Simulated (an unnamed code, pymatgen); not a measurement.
**Powder pattern of ZnAs2Pb2**

Space group P-6m2 (no. 187), a = 4.2465 Å, c = 8.6246 Å.

```
site  atom    x    y       z
  2g    Pb    0    0  0.2978
  1c    As  1/3  2/3       0
  1f    As  2/3  1/3     1/2
  1e    Zn  2/3  1/3       0
```

The structure is made up (other elements in a known structure type) and was relaxed with DFT (PBE) in that symmetry; it need not be stable.

Give the powder pattern for Co Kα1 X-rays, λ = 1.78896 Å, 2θ from 10° to 70° (lines of intensity 0.5 or more; isotropic B of 1.19 Å² (Pb), 1.47 Å² (As) and 1.79 Å² (Zn)).

```csv
2θ (°),d (Å),I,hkl
11.906,8.6246,2.6,001
23.943,4.3123,2.8,002
28.154,3.6776,45.8,100
30.664,3.3829,24.4,101
36.256,2.8749,13.3,003
37.285,2.7982,100.0,102
46.522,2.2649,22.4,103
49.020,2.1561,4.9,004
49.830,2.1233,41.2,110
51.425,2.0617,0.5,111
56.013,1.9049,2.1,112
57.488,1.8600,0.7,104
58.215,1.8388,6.1,200
59.654,1.7984,3.4,201
62.472,1.7249,2.0,005
63.164,1.7079,14.8,113
63.852,1.6914,19.2,202
69.887,1.5617,14.3,105
```

The strongest lines are 102 at 37.28°, 100 at 28.15° and 110 at 49.83°. These are simulated lines (pymatgen; kinematic powder X-ray diffraction, neutral independent atoms without anomalous dispersion, Lorentz-polarisation factor of an unpolarised beam without monochromator).

Intensity goes as |F|² × multiplicity × Lorentz-polarisation factor, with F = Σ f exp(−B s²) × Σ exp 2πi(hx + ky + lz) over the elements, s = sin θ/λ (f in electrons):

| hkl | s (Å⁻¹) | Pb: f·T × phase sum | As: f·T × phase sum | Zn: f·T × phase sum | abs F | m | LP | I |
| --- | --- | --- | --- | --- | --- | --- | --- | --- |
| 102 | 0.179 | 68.65 × (-1.65) | 25.86 × (-1.00) | 23.69 × (-0.50-0.87i) | 152.4 | 12 | 16.9 | 100.0 |
| 101 | 0.148 | 71.94 × (-0.59) | 27.51 × (0.00+1.73i) | 25.20 × (-0.50-0.87i) | 60.9 | 12 | 25.8 | 24.4 |
| 100 | 0.136 | 73.16 × (2.00) | 28.14 × (-1.00) | 25.77 × (-0.50-0.87i) | 107.6 | 6 | 31.0 | 45.8 |

For 102, |F| is 72 % of what all atoms in phase would give; for 101 it is 27 %.

Q: Which lines appear with neutrons of λ = 1.225 Å between 10° and 60°, and how strong are they (the 25 strongest lines; no thermal factor)?

```csv
2θ (°),d (Å),I,hkl
19.174,3.6776,14.9,100
20.863,3.3829,25.2,101
24.603,2.8749,11.3,003
25.288,2.7982,100.0,102
31.379,2.2649,18.8,103
33.007,2.1561,10.3,004
33.533,2.1233,64.3,110
38.452,1.8600,2.2,104
38.914,1.8388,3.9,200
39.825,1.7984,7.5,201
42.031,1.7079,25.1,113
42.460,1.6914,38.2,202
46.184,1.5617,26.0,105
46.583,1.5490,9.2,203
47.765,1.5129,31.8,114
50.442,1.4374,3.9,006
52.290,1.3900,4.7,210
53.017,1.3723,9.1,211
54.451,1.3388,6.7,115
54.452,1.3388,2.0,106
55.158,1.3230,49.2,212
58.270,1.2580,17.8,205
58.609,1.2514,12.7,213
59.620,1.2321,2.7,007
59.953,1.2259,23.7,300
```

The strongest lines are 102 at 25.29°, 110 at 33.53° and 212 at 55.16°. These are simulated lines (pymatgen; kinematic powder neutron diffraction, constant wavelength, bound coherent scattering lengths of natural elements, Lorentz factor 1/(sin² θ cos θ), nuclear scattering alone).

Scattering powers: Pb Z = 82, b = 9.405 fm, As Z = 33, b = 6.58 fm and Zn Z = 30, b = 5.68 fm.

Measured cost of the runs behind these results (ZnAs2Pb2), all on 4 threads of Arm Neoverse V1, shared host:

| program | run | level | atoms | k-mesh | cutoff | wall time |
| --- | --- | --- | --- | --- | --- | --- |
| pymatgen | X-ray powder pattern | – | – | – | – | 1.5 s |
| pymatgen | neutron powder pattern | – | – | – | – | 1.7 s |
| unnamed code | cell relaxation | PBE | 5 | 8×8×4 | 420 eV | 38 s |

[Logs are printed without paths, hosts, clocks, repeated set-up lines and the standing remarks that a program may print on its own settings, such as how far it seeks lower states.]

[A formula made up here can match a known compound.]
